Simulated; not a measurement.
# 1T-NiS2 bilayer, AA: dipole of the cell against applied field, fitted and tested on a withheld row

System: 1T-NiS2 bilayer, AA, 4 S and 2 Ni in the cell. Cell as run: a = 3.341, b = 3.341, c = 24.837 Å, angles 90.0, 90.0, 120.0°, 6 atoms. From the study “1T-NiS2 bilayer (AA) in a perpendicular field”.

Method: plane-wave DFT, PBE-D3(BJ), built-in PAW; response to a field along the normal, atoms held. The program's warnings: xc potential rough in thin density. There is no gap over 0.03 eV, with or without the field. The main runs have no spin polarisation; a magnetic state could lie lower and would change these results.

Results; the value marked ? is withheld:

| applied field (V/Å) | dipole of the cell (e·Å) |
| --- | --- |
| -0.1 | -0.0476 |
| 0 | 0.0000 |
| 0.1 | 0.0476 |
| 0.2 | ? |
| 0.3 | 0.1429 |

Q: What dipole of the cell should the row at applied field = 0.2 V/Å hold? Fit a suitable law to the other rows.

**Law.** In a weak field the induced dipole is proportional to the field, so the points should lie on a straight line whose intercept is the permanent dipole. In symbols, p = c0 + c1 F, with dipole of the cell in e·Å.

**Fit.** Least squares on 4 rows: the means are 0.075 for F and 0.035725 for the value; the sums about the means are Sxx = 0.0875 and Sxy = 0.0416725. So c1 = Sxy/Sxx = 0.476257 and c0 = 0.035725 − c1 × 0.075 = 5.7143e-6.

| applied field (V/Å) | computed | fit | computed − fit |
| --- | --- | --- | --- |
| -0.1 | -0.0476 | -0.04762 | 0.00002 |
| 0 | 0.0000 | 0.00001 | -0.00001 |
| 0.1 | 0.0476 | 0.04763 | -0.00003 |
| 0.3 | 0.1429 | 0.14288 | 0.00002 |

The slope, 0.476 e Å²/V, is the response of the cell; times 14.40 eV Å it is a polarisability volume α of 6.86 Å³. Over the cell's area of 9.665 Å², 4πα/A = 8.92 Å, which in a slab model is d (1 − 1/ε).

**Prediction.** At applied field = 0.2 V/Å the law predicts 0.09526 e·Å. The computed value is 0.0953 e·Å, within one unit of its last digit of the prediction. The row lies between fitted rows, so this is an interpolation. The miss is of the size of the rounding of the printed values.

Wall times in the study that this comes from, which may hold more runs than are used here (PBE-D3(BJ), NiS2, 6 atoms, k-mesh 18×18×1, cutoff 420 eV), all on 2 threads of Arm Neoverse N1, shared host:

| run | runs | wall time |
| --- | --- | --- |
| SCF, bands and DOS | 1 | 53 s |
| SCF and bands | 4 | 55 to 64 s each |

[Hosts, paths, dates, database ids (printed as entryN), source tags and the programs' standing remarks are cut or masked in the printed files.]

[Maps of the electrostatic potential energy from the program leave out the sawtooth potential of an applied field or a dipole correction, so their vacuum need not be flat; planar profiles and work functions include it.]
